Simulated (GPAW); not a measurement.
# Non-linearity of the current at 1 V through a platinum chain with one bridging Cl atom

I have a computed transmission for a platinum chain in which one Cl atom bridges one bond, and a current at 1 V obtained by integrating it. Anyone who measures the small-bias conductance of such a contact and wants to extrapolate it needs to know how far Ohm's law carries. I want to see whether the curvature of the transmission at the Fermi level accounts for the departure from it, and what differential conductance goes with it.

## From the window to a series in the bias

I start from the Landauer formula for coherent, elastic transport, with $T(E)$ per spin and $E$ counted from the Fermi level:

$$I=\frac{2e}{h}\int T(E)\,[f_L(E)-f_R(E)]\,dE .$$

I hold $T(E)$ at its zero-bias form and split the bias evenly, $\mu_{L,R}=\pm eV/2$. The even split is natural for a bridge that looks the same from both sides. With $w(x)=-df/dx$, the thermal peak of unit area, the window is a row of such peaks:

$$f_L-f_R=\int_{-eV/2}^{eV/2}w(E-u)\,du .$$

It is even in $E$, so the odd part of $T$, including its slope, carries no net current. The width of the peak follows from expanding $w$ in exponentials:

$$\langle x^2\rangle=(k_B\Theta)^2\,4\sum_{n\ge1}\frac{(-1)^{n+1}}{n^2}=\frac{\pi^2}{3}(k_B\Theta)^2 .$$

Putting $E=u+x$ gives the moments of the window:

$$\int(f_L-f_R)\,dE=eV,$$

$$\int E^2(f_L-f_R)\,dE=\frac{(eV)^3}{12}+\frac{\pi^2}{3}(k_B\Theta)^2eV,$$

$$\int E^4(f_L-f_R)\,dE=\frac{(eV)^5}{80}+\frac{(eV)^3}{2}\langle x^2\rangle+\dots$$

In the fourth moment I keep only the first term. The next is smaller by $40\langle x^2\rangle/(eV)^2$, about a tenth at room temperature and 1 V. I now expand $T$ about the Fermi level, where its value is $T_2$, and stop at fourth order. With $G_0=2e^2/h$,

$$I=G_0V\left\{T_2+T''\left[\frac{(eV)^2}{24}+\frac{\pi^2}{6}(k_B\Theta)^2\right]+\frac{T''''(eV)^4}{1920}\right\}.$$

For the differential conductance I take sharp window edges and differentiate the limits of the integral:

$$\frac{dI}{dV}=\frac{G_0}{2}\left[T(eV/2)+T(-eV/2)\right].$$

| quantity | symbol | value | unit | origin |
| --- | --- | --- | --- | --- |
| transmission per spin at −0.500 eV from the Fermi level | $T_0$ | 2.961 | – | computed [1] |
| transmission per spin at −0.250 eV from the Fermi level | $T_1$ | 2.609 | – | computed [1] |
| transmission per spin at −0.000 eV from the Fermi level | $T_2$ | 2.571 | – | computed [1] |
| transmission per spin at +0.250 eV from the Fermi level | $T_3$ | 2.367 | – | computed [1] |
| transmission per spin at +0.500 eV from the Fermi level | $T_4$ | 1.106 | – | computed [1] |
| spacing of these energies | $\delta$ | 0.2500 | eV | computed [1] |
| bias, split evenly | $V$ | 1 | V | chosen condition |
| temperature | $\Theta$ | 300 | K | set in the calculation |
| band edges of the lead in the range that matters, with its channels per spin below and above | $\text{edges}$ | −0.26 eV: 5 to 4; −0.29 eV: 6 to 5; +0.31 eV: 4 to 3 | – | computed [1] |
| level of the transmission function | $\text{level}$ | PBE, dzp atomic-orbital basis | – | computed [1] |

[1] Computed: GPAW 26.7.0, PAW setups; Landauer transmission from Green's functions with principal layers (ASE), zero bias.

Constants: $G_0$ = 7.7481×10⁻⁵ S; $k_B$ = 8.6173×10⁻⁵ eV/K.

## Derivatives from five points

I estimate the derivatives from the fourth-order polynomial through all five points. They equal those of $T(E)$ at the Fermi level only as far as one such polynomial describes the whole range. Summed over pairs of points on either side of the Fermi level, it gives

$$T_1+T_3=2T_2+T''\delta^2+\tfrac{1}{12}T''''\delta^4,$$

$$T_0+T_4=2T_2+4T''\delta^2+\tfrac{4}{3}T''''\delta^4 .$$

Sixteen times the first less the second removes $T''''$:

$$T''=\frac{16(T_1+T_3)-(T_0+T_4)-30T_2}{12\delta^2}=\frac{16\times4.976-4.067-30\times2.571}{12\times(0.2500\ \text{eV})^2}=-2.11\ \text{eV}^{-2}.$$

The second less four times the first removes $T''$:

$$T''''=\frac{T_0+T_4-4(T_1+T_3)+6T_2}{\delta^4}=\frac{4.067-4\times4.976+6\times2.571}{(0.2500\ \text{eV})^4}=-105\ \text{eV}^{-4}.$$

## The current

The linear term is

$$I_1=G_0T_2V=7.7481\times10^{-5}\ \text{S}\times2.571\times1\ \text{V}=199.2\ \text{µA}.$$

At 300 K, $k_B\Theta=0.02585$ eV, and the thermal part of the bracket is $0.001099\ \text{eV}^2$, small beside $1/24\ \text{eV}^2$. The cubic term, relative to the linear one, is

$$q_3=\frac{-2.11\times(1/24+0.001099)}{2.571}=-0.0351,$$

and the fifth-order term is

$$q_5=\frac{-105\times1}{1920\times2.571}=-0.021 .$$

The current is therefore

$$I_3=199.2\times(1-0.0351)=192.2\ \text{µA},$$

$$I_5=199.2\times(1-0.0351-0.021)=188.0\ \text{µA}.$$

The second correction is more than half the first, so the quadratic term of this polynomial does not settle the answer alone.

## The differential conductance

Inserting the expansion at $E=\pm eV/2$ and dividing by the linear conductance $G=G_0T_2$ gives

$$\frac{dI/dV}{G}=1+\frac{T''(eV)^2}{8T_2}+\frac{T''''(eV)^4}{384T_2}=1-0.1026-0.1064=0.791 .$$

Here the two corrections are equally large. The result is nevertheless sound within the rigid picture, because at 1 V the window edges fall exactly on my outer points. The polynomial passes through them, and the expression reduces to $(T_0+T_4)/(2T_2)$. In absolute terms $dI/dV$ is about $2.0\,G_0$. It rests on just two energies, so any narrow structure there would enter directly.

| step | symbol | value | unit |
| --- | --- | --- | --- |
| second derivative, five points | $T''$ | −2.11 | 1/eV² |
| fourth derivative | $T''''$ | −105 | 1/eV⁴ |
| linear term | $I_1$ | 199.2 | µA |
| relative size of the cubic term | $q_3$ | −0.0351 | – |
| relative size of the fifth-order term | $q_5$ | −0.021 | – |
| current to third order | $I_3$ | 192.2 | µA |
| current to fifth order | $I_5$ | 188.0 | µA |
| differential over linear conductance at this bias, to fourth order and at low temperature | $(dI/dV)/G$ | 0.791 | – |

| quantity | by hand | reference | unit | hand value less reference |
| --- | --- | --- | --- | --- |
| current, linear term | 199.2 | 187.8 (a) | µA | +11 (+6.1 %) |
| current, third order | 192.2 | 187.8 (a) | µA | +4.4 (+2.3 %) |
| current, fifth order | 188.0 | 187.8 (a) | µA | +0.20 (+0.1 %) |

(a) Full calculation, as in [1].

## What the agreement means

The reference integrates the whole zero-bias $T(E)$ from the PBE calculation over the same thermal window. My fifth-order current agrees with it: the difference is smaller than the thermal term I dropped from the fourth moment. At 1 V the current is thus nearly 6 % below Ohm's law, while the differential conductance is down by about 21 %. Within the five-point polynomial, the quadratic term supplies roughly three fifths of the shortfall in the current, and the fourth-order term nearly all the rest. This split is not the share of the true curvature at the Fermi level. The small-bias conductance at 300 K, from the same calculation as the reference, averages $T(E)$ over a thermal peak too narrow to reach the band edges, and it lies further below $G_0T_2$ than my $T''$ would put it. The curvature at the Fermi level is therefore stronger than −2.11 eV⁻². It accounts for more than three fifths of the shortfall at 1 V, but still not for all of it.

This does not show that a Taylor series at the Fermi level converges. The lead gains or loses channels at −0.29, −0.26 and +0.31 eV, all inside the window, and $T(E)$ is not smooth at such edges. A true local expansion can serve only up to about 0.5 V, where the window meets the first of them. Even below that bias my derivatives are not the ones it needs, and −2.11 eV⁻² would make the first departure from Ohm's law too small. They describe a polynomial drawn through five values of the very function that the reference integrates, the outermost two lying beyond the band edges. Apart from the small thermal term, $I_5$ is Boole's rule for that integral. Its success across the band edges may owe something to errors that cancel.

The sublinearity does not come from sitting on top of a resonance either. The sampled transmission falls all the way from −0.5 to +0.5 eV, and its drop on the upper side outweighs its rise on the lower. The channel lost at +0.31 eV lies in the interval of steepest fall, though these five values cannot separate its share from weaker transmission in the remaining channels.

The band edges belong to the monatomic leads, and bulk electrodes would not impose them. Spin–orbit coupling, strong in the 5d shell of Pt and absent from a transmission counted per spin, can move them by some tenths of an eV, as far as they lie from the Fermi level. Magnetic moments, if they form, would split them as well.

## The next calculation

Next I would run a self-consistent Green's function calculation at finite bias, with the same leads. I expect it to lower the current further. At 1 V the bands of the right lead sink by 0.5 eV, so its edge at +0.31 eV moves to −0.19 eV. From there up to the Fermi level at least, that lead offers three channels where the rigid picture allows four; lower in the window it offers four where the rigid picture has up to six. This argument makes a lower current plausible but proves neither the sign nor the size, since the open channels do not transmit fully and the weak screening of a chain spreads the voltage drop into the leads.

Measured cost of this study's runs, whether or not they are used above (GPAW, PBE, LCAO, Pt16Cl, 17 atoms, k-mesh 1×1×2, basis dzp), all on 1 thread of Arm Neoverse V2, shared host:

| run | transverse mesh | wall time |
| --- | --- | --- |
| relaxation | – | 11 min |
| transmission | 1×1 | 3 min |
